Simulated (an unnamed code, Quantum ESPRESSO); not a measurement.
# AgIr in the L10 ordering: electron–phonon coupling with Quantum ESPRESSO, part 3 of 3

Each step names its level of theory.

So far, highest frequency, solved or plainly interpolated (cm⁻¹): step 4 (second program, linear response: Fermi–Dirac smearing of …) 222. The relaxed cell has a = 2.697, c = 4.412 Å (conventional setting).

The structure was built from a prototype and need not be the compound's stable phase.

**5. Electron–phonon run: Fermi–Dirac smearing of 0.1 eV**

A first run on coarse meshes.

This step: DFT PBE, scalar-relativistic, plane waves, PAW (unnamed code).

input.yaml

```yaml
crystal:
  lattice:
    - [2.6965505519, 0.0, 0.0]
    - [0.0, 2.6965505519, 0.0]
    - [0.0, 0.0, 4.4121096702]
  atoms:
    - { symbol: Ag, position: [0.0, 0.0, 0.0] }
    - { symbol: Ir, position: [0.5, 0.5, 0.5] }
kpoints:
  mp_grid: { grid: [6, 6, 4] }
hamiltonian:
  xc: pbe
scf:
  occupations: { method: fermi_dirac, width: 0.1 }
output:
  eigenvalues: true
phonons:
  method: dfpt
  qmesh: [2, 2, 2]
  temperatures: { t_max: 1000, t_step: 50 }
  qpath:
    path:
      - [[0.0, 0.0, 0.0], [0.0, 0.5, 0.0], [0.5, 0.5, 0.0], [0.0, 0.0, 0.0], [0.0, 0.0, 0.5], [0.0, 0.5, 0.5], [0.5, 0.5, 0.5], [0.0, 0.0, 0.5]]
      - [[0.0, 0.5, 0.0], [0.0, 0.5, 0.5]]
      - [[0.5, 0.5, 0.0], [0.5, 0.5, 0.5]]
    npoints: 10
  electrical_resistivity:
    mesh: [12, 12, 8]
    temperatures: [20.0, 50.0, 77.0, 100.0, 150.0, 200.0, 300.0, 400.0, 600.0, 800.0]
  electron_occupations: "off"
```

Launch:

```bash
> dft run input.yaml --threads 4 --pin off --max-ram 8192MiB --backend cpu --events-out ev --progress --plain --runs-dir out
```

The log of the run:

```text
[the first part of the log is left out]
  E_xc         = -451.948582
  E_vxc        = -533.810414  (∫ρ·V_xc dr)
  E_paw        = -13124.746936  (= ΣΔE_a)
  E_vpaw       = -642.059881  (= ΣTr[D̂ρ^β])
  E_aug_tail   = 0.000376  (compensation charges beyond the density's cutoff)
  E_ewald      = -5346.373097
  E_smearing   = -0.086873  (= −TS)
  E_closure    = -0.000000  (closes the sum)
  Σ components = -19524.708389   (vs F -19524.708389, Δ=0.00e0)
--- Band table (eV; the first three rows and the last of 30) ---
  k-point 0: bands = ["-71.9697", "-71.6542", "-35.4241", "-35.3535", "-35.3535", "-28.4853", "-28.3506", "-28.3506", "11.3116", "13.5314", "13.6958", "15.7021", "16.0948", "16.0948", "17.0248", "17.0427", "20.3256", "20.3256", "20.4342", "21.1193", "26.4031", "33.1522"]
  k-point 1: bands = ["-71.9695", "-71.6545", "-35.4233", "-35.3535", "-35.3535", "-28.4875", "-28.3507", "-28.3507", "11.8791", "13.6604", "13.8030", "15.5477", "16.2285", "16.2285", "16.5850", "17.0335", "18.5569", "20.0069", "20.0069", "21.1022", "29.4096", "34.2925"]
  k-point 2: bands = ["-71.9693", "-71.6547", "-35.4225", "-35.3534", "-35.3534", "-28.4897", "-28.3509", "-28.3509", "12.8914", "13.5980", "13.9315", "15.3727", "15.7269", "16.3813", "16.3813", "17.0422", "17.3981", "19.6812", "19.6812", "21.0852", "33.3831", "35.4752"]
  k-point 29: bands = ["-71.9386", "-71.6067", "-35.5222", "-35.5222", "-35.3876", "-28.7470", "-28.7470", "-28.4010", "13.8628", "14.8927", "14.8927", "14.9411", "16.3328", "16.6726", "16.6726", "17.8987", "19.2174", "22.7819", "27.2090", "27.2090", "27.8395", "27.8395"]
--- Phonons (Γ-DFPT): 4 representative perturbations + reference (Σ response iterations 18) ---
  ASR residual: 4.967e-4 → 0.000e0 eV/Å²; symmetrization residual: 1.846e-7 eV/Å²
  ASR residual per site (eV/Å²): 5.78e-5 4.97e-4
  Γ frequencies (cm⁻¹): 0.00 0.00 0.00 104.54 104.54 174.92
--- Phonons (arbitrary-q DFPT): 6 irreducible q on the 2×2×2 mesh ---
  q = [0.0000, 0.0000, 0.0000] (star 1, of the zone-centre solve; hermiticity 4.75e-8, symmetrization 5.44e-12): -0.00 0.00 0.00 104.54 104.54 174.92
  q = [0.0000, 0.0000, -0.5000] (star 1, 4 solved perturbations in 156 linear systems a pass and spin channel, the states on 48 of 144 k-point pairs; hermiticity 9.30e-14, symmetrization 4.90e-12): 56.81 56.81 79.38 79.38 104.70 146.12
  q = [0.0000, -0.5000, 0.0000] (star 2, 6 solved perturbations on 48 of 144 k-point pairs; hermiticity 1.33e-9, symmetrization 7.74e-10): 6.28 69.16 72.88 90.12 128.55 219.51
  q = [0.0000, -0.5000, -0.5000] (star 2, 6 solved perturbations on 48 of 144 k-point pairs; hermiticity 8.77e-8, symmetrization 2.43e-14): -72.63 16.86 68.40 100.68 155.96 224.11
  q = [-0.5000, -0.5000, 0.0000] (star 1, 4 solved perturbations in 156 linear systems a pass and spin channel, the states on 48 of 144 k-point pairs; hermiticity 4.69e-8, symmetrization 1.91e-13): -54.34 -54.34 116.00 145.05 214.56 214.56
  q = [-0.5000, -0.5000, -0.5000] (star 1, 4 solved perturbations in 156 linear systems a pass and spin channel, the states on 48 of 144 k-point pairs; hermiticity 1.03e-13, symmetrization 9.66e-14): -77.97 -77.97 120.39 123.85 211.01 211.01
  sum rule: each row above includes the acoustic sum rule's correction from the zone centre's row sums; it moved no ω² by more than (0.84 cm⁻¹)²
  mesh force constants: q→R imaginary residual 2.01e-17; ASR residual 4.967e-4 → 0.000e0 eV/Å²; symmetrization residual 5.329e-15 eV/Å²
  interpolated dispersion: 93 rows × 6 modes
  density of states and harmonic sums: on the 24×24×14 q-mesh, interpolated from the force constants of a 2×2×2 supercell (no non-analytic term)
  largest difference from the sums on the solved wave vectors: F 4.14e-2 eV, S 4.49e-5 and C_V 1.46e-5 eV/K
  zero-point energy: 0.036059 eV/cell   skipped modes (ω ≤ 0): 837, of them read as no rigid motion or as one in doubt: 834 (1.165e0 modes/cell left out, lowest -78.17 cm⁻¹)   left out of the sums: 1.94e-1 of the cell's modes: C_V's classical limit lies that fraction below 3 k_B per atom; for a crystal, a wire or a layer, F and S can be off by more, and a phonons.interpolated_qmesh denser along its periods is the remedy for the sampling
Error: electrical resistivity: the mode of lowest frequency at the wavevector [0.4167, 0.4167, -0.5000] is imaginary, -78.17 cm⁻¹ (written negative): the force constants describe an unstable lattice; relax the structure, enlarge phonons.supercell (under dfpt, kpoints.mp_grid), or, with a block electrical_resistivity or superconductivity, name a file of force constants under which the crystal is stable (phonons.electron_phonon_force_constants)
The harmonic force constants that this run solved are whole in <dir>
```

The job ended after 27 s (4 threads of Arm Neoverse V1, shared host; peak memory 0.47 GiB).

The run ended with an error.

The program's message: “electrical resistivity: the mode of lowest frequency at the wavevector [0.4167, 0.4167, -0.5000] is imaginary, -78.17 cm⁻¹ (written negative): the force constants describe an unstable lattice; relax t …”

The run stops because a mode is imaginary on the scattering mesh, where no scattering rate is defined; denser k meshes, other smearings and, between solved wavevectors, finer q meshes show whether the instability is real.

**6. Summary of results**

| Property | Result |
| --- | --- |
| phonon run of the rows without a label of their own | PBE, q 2×2×2, k 8×8×6 |

In words: In the run with Fermi–Dirac smearing of 0.1 eV: a mode at q = (0, 0.5, 0) is imaginary, 72.7i cm⁻¹, so the lattice is unstable on these meshes and at this level, and no λ is read from its Gaussian sums. Under gradient-corrected functionals ph.x can misplace modes where the density is low; no frozen-phonon run checks these frequencies. Spin–orbit coupling, left out here, matters for Ir. The structure was built by hand as an ordered model, and its stability against other phases was not tested.

[Logs are printed without paths, hosts, clocks, repeated set-up lines and the standing remarks that a program may print on its own settings, such as how far it seeks lower states.]

[Hosts, paths, dates, database ids (printed as entryN), source tags and the programs' standing remarks are cut or masked in the printed files.]

[This study's Quantum ESPRESSO runs used version 7.5.]
